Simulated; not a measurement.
**What do other settings change for twisted Zr2CO2 MXene/1T-TaS2 bilayer, 21.79° (56 atoms)?**

The cell holds 56 atoms: 7 C, 14 Zr, 14 O, 7 Ta and 14 S. Cell: a = 8.824 Å, b = 8.824 Å, c = 22.570 Å, α = 90.0°, β = 90.0°, γ = 120.0°. It derives from Zr2CO2 and TaS2. Zr2CO2 MXene (a = 3.31 Å) under 1T-TaS2 (a = 3.36 Å), bilayer, commensurate cell of 7 unit cells a layer, twist 21.79 deg, both strained to the mean lattice constant; facing planes 2.91 Å apart; 12 Å of vacuum; layers as built, displaced by a Gaussian of 0.01 Å. Regions: layer 1, 35 atoms (7 C, 14 Zr and 14 O); layer 2, 21 atoms (7 Ta and 14 S). Vacuum lies along c.

Geometry: as built.

Reference run: Kohn-Sham DFT, PBE+D4, PAW (set soft_2), plane waves, cutoff 420 eV, k-mesh 2×2×1, fermi-dirac smearing of 0.025 eV.

```
r.m.s. force component                           : 0.283 eV/Å
spacing of highest filled and lowest empty level : 0.0262 eV
SCF cycles                                       : 20
time                                             : 1.9 min on 4 threads of Arm Neoverse V2, shared host
```

Variants, in no order:
A. functional LDA (no dispersion)
B. isolated slab (cell lengthened by the program)
C. functional PBEsol+D4
D. functional RPBE+D4
E. cutoff 500 eV

**Question.** Rank the variants by how far their forces lie from the reference's, least first.

E, B, D, C, A.

```tsv
variant	Δ force, r.m.s. (meV/Å)	share of r.m.s. force (%)
E. cutoff 500 eV	0.473	0.167
B. isolated slab (cell lengthened by the program)	1.17	0.412
D. functional RPBE+D4	22.4	7.93
C. functional PBEsol+D4	102	36.1
A. functional LDA (no dispersion)	202	71.3
```

The electron count is odd and the run has no spin polarisation.

[Logs are printed without paths, hosts, clocks, repeated set-up lines and the standing remarks that a program may print on its own settings, such as how far it seeks lower states.]

[Hosts, paths, dates, database ids (printed as entryN), source tags and the programs' standing remarks are cut or masked in the printed files.]
